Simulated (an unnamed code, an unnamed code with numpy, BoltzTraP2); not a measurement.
# Strain and the band edges of NaCuI2 (invented, alpha-NaFeO2 type), part 2 of 2

Wanted: volume and shear deformation potentials of NaCuI2 (invented, alpha-NaFeO2 type), with elastic constants from the same runs. The cell was relaxed beforehand at this level; its volume lies 3.3 % under that of the starting entry.

unnamed code; DFT PBE, scalar-relativistic, plane waves, PAW.

So far. Step 5 (Strained cell: uniform, -0.5 %): The pressure is 0.42 GPa.

**9. Strained cell: along z, -0.5 %**

The opposite sign, so that central differences cancel the even orders.

The cell differs from the one that the last finished run ended in (a 7.661 → 7.593 Å, b 7.661 → 7.593 Å, c 7.661 → 7.593 Å, α 32.5 → 32.8°, β 32.5 → 32.8°, γ 32.5 → 32.8°).

input.yaml

```yaml
crystal:
  lattice:
    - [2.1420934159, 1.2367380421, 7.1784306873]
    - [-2.1420934159, 1.2367380421, 7.1784306873]
    - [0.0, -2.4734765887, 7.1784306012]
  atoms:
    - { symbol: Na, position: [1.0, 0.0, 0.0] }
    - { symbol: Cu, position: [0.5, 0.5, 0.5] }
    - { symbol: I, position: [0.2385389315, 0.2385389315, 0.2385389315] }
    - { symbol: I, position: [0.7614610685, 0.7614610685, 0.7614610685] }
kpoints:
  mp_grid: { grid: [6, 6, 6] }
hamiltonian:
  xc: pbe
scf:
  occupations: { method: gaussian, width: 0.01 }
  n_extra_bands: 8
output:
  forces: true
  stress: true
  eigenvalues: true
  eigenstates:
    kpoints:
      - [0.0, 0.5, 0.5]
      - [0.5, 0.0, 0.5]
      - [0.5, 0.5, 0.0]
      - [0.0, 0.0, 0.0]
      - [0.5, 0.5, 0.5]
  write_potential: true
  volumetric_format: npy
relax:
  adjacent_minimum: "off"
  f_tol: 0.002
  max_steps: 30
```

Started as:

```
$ dft run input.yaml --threads 2 --pin off --max-ram 5120MiB --backend cpu --events-out ev --progress --plain --runs-dir out
```

Numbers of over 12 decimals in the logs are rounded to 6 here.

Output:

```text
[...]
Crystal: 4 atoms, lattice volume = 114.103 Å³
Basis set: ecut = 420 eV, 2219 PW (Γ), FFT grids on a1−a2, a2, −a2+a3, exchange–correlation on 60×108×60 points (8 copies of the dense FFT grid, shifted against one another)
Bands: 39, of which v1, the nominal top of the filled ones, is band 31 counted from 1 (30 counted from 0)
Symmetry: 12 space group operations
[...]
--- Relaxed structure (3 steps of the walk, 3 accepted, 0 SCFs on fresh bases) ---
  F+E_penalty+E_count = -23139.60141550 eV   max|allowed force component| = 9.845e-6 eV/Å
  atoms:
    - { symbol: Na, position: [1.0, 0.0, 0.0] }
    - { symbol: Cu, position: [0.500000, 0.500000, 0.500000] }
    - { symbol: I, position: [0.238673, 0.238673, 0.238673] }
    - { symbol: I, position: [0.761327, 0.761327, 0.761327] }
[key lines of the parts left out:]
SCF converged after 5 iterations
Free energy (F): -23139.601415 eV
Fermi energy:    7.632772 eV
P = ⅓ Tr σ = 0.1396 GPa (1.396 kbar)
```

Run time: 14 s. Hardware: 2 threads of Intel Xeon Platinum 8488C (Sapphire Rapids), shared host; peak memory 0.53 GiB; 28 s of CPU time.

From the run's Fermi level; bands 1 to 31 are filled. Levels at the listed points:

```csv
k1,k2,k3,band 29 (eV),band 30 (eV),band 31 (eV),band 32 (eV),band 33 (eV),band 34 (eV)
0,0.5,0.5,-1.685,-0.8679,-0.8252,0.7503,2.686,3.598
0.5,0,0.5,-1.685,-0.8679,-0.8252,0.7503,2.686,3.598
0.5,0.5,0,-1.685,-0.8679,-0.8252,0.7503,2.686,3.598
0,0,0,-1.696,-0.8017,-0.8017,0.8136,2.666,4.571
0.5,0.5,0.5,-1.677,-0.7503,-0.7503,2.11,2.757,4.346
```

**10. Deformation potentials**

Levels of different cells share no zero. Differences between bands need none; single edges are taken against a deep semicore band.

This step: DFT PBE, scalar-relativistic, plane waves, PAW (unnamed code with numpy post-processing).

This step gave:

```yaml
modulus_for_uniform_scaling_voigt: 26 GPa
conduction_volume_potential: -1.619 eV, from the deepest semicore band
valence_volume_potential: -1.948 eV, from the deepest semicore band
longitudinal_constants: 16.2, 16.2, 41.5 GPa, along x, y and z of the run's Cartesian frame, ions relaxed
effective_acoustic_potentials: 1.71, 3.62 eV, electrons and holes, as the scattering model takes them: the volume part, with a shear part where a uniaxial potential or b and d were obtained; below cubic symmetry the r.m.s. over the strain directions that were run, each counted once
bulk_modulus: 25.9 GPa
volume_deformation_potential_of_the_gap: 0.329 eV, dE_gap/dlnV
pressure_coefficient_of_the_gap: -11 meV/GPa
```

Central differences at +-0.005; hydro per unit volume strain; mean over a degenerate set; potential at the nuclei: smooth potential under a Gaussian of 0.2 Å, mean over atoms; neither reference gives absolute potentials. Deformation, by row:

```
strain        band  point  kx (Å⁻¹)  ky (Å⁻¹)  kz (Å⁻¹)  dE/d(strain), from the electrostatic potential at the nuclei (eV)  the same from the deepest semicore band (eV)  lowest branch less the mean (eV)  highest branch less the mean (eV)
 hydro  conduction      F     0.733     0.423     -0.29                                                                  -                                        -1.619                                 -                                  -
 hydro  conduction      Γ         0         0         0                                                                  -                                        -5.096                                 -                                  -
 hydro     valence      T         0         0    -0.435                                                                  -                                        -1.948                                 0                                  0
    xx  conduction      F     0.733     0.423     -0.29                                                                  -                                        -1.176                                 -                                  -
    xx  conduction      F         0    -0.847     -0.29                                                                  -                                        -1.134                                 -                                  -
    xx  conduction      Γ         0         0         0                                                                  -                                        -4.887                                 -                                  -
    xx     valence      T         0         0    -0.435                                                                  -                                        -2.315                            -4.415                              4.415
    zz  conduction      F     0.733     0.423     -0.29                                                                  -                                        -2.121                                 -                                  -
    zz  conduction      Γ         0         0         0                                                                  -                                        -5.346                                 -                                  -
    zz     valence      T         0         0    -0.435                                                                  -                                        -1.189                                 0                                  0
```

One per cent more volume, by uniform scaling, moves the gap of 1.50 eV by +3 meV.

**11. Results**

```
modulus for uniform scaling (Voigt)     : 26 GPa
conduction volume potential             : -1.619 eV, from the deepest semicore band
valence volume potential                : -1.948 eV, from the deepest semicore band
longitudinal constants                  : 16.2, 16.2, 41.5 GPa, along x, y and z of the run's Cartesian frame, ions relaxed
effective acoustic potentials           : 1.71, 3.62 eV, electrons and holes, as the scattering model takes them: the volume part, with a shear part where a uniaxial potential or b and d were obtained; below cubic symmetry the r.m.s. over the strain directions that were run, each counted once
bulk modulus                            : 25.9 GPa
volume deformation potential of the gap : 0.329 eV, dE_gap/dlnV
pressure coefficient of the gap         : -11 meV/GPa
```

What this shows: The gap changes by 0.33 eV per unit of uniform volume strain, and by -11 meV per GPa of hydrostatic pressure. Uniform shrinking of the cell narrows the gap. Differences between bands need no reference. Shifts of a single edge depend on the reference, and the one used here is not absolute. Spin–orbit coupling is left out, which can shift and split bands of the heavier elements. The structure was built on a prototype and is not known to exist; its stability against other structures was not tested. A zone-centre mode is imaginary: this structure is unstable and would distort. An elastic constant combination is negative: this structure is mechanically unstable. Below cubic symmetry pressure strains the axes unequally, so the pressure coefficient is built from the potentials along the axes and differs from −a/B.

[Launcher and loader lines and one remark on files are left out of these logs.]

[Logs are printed without paths, hosts, clocks, repeated set-up lines and the standing remarks that a program may print on its own settings, such as how far it seeks lower states.]

[Hosts, paths, dates, database ids (printed as entryN), source tags and the programs' standing remarks are cut or masked in the printed files.]
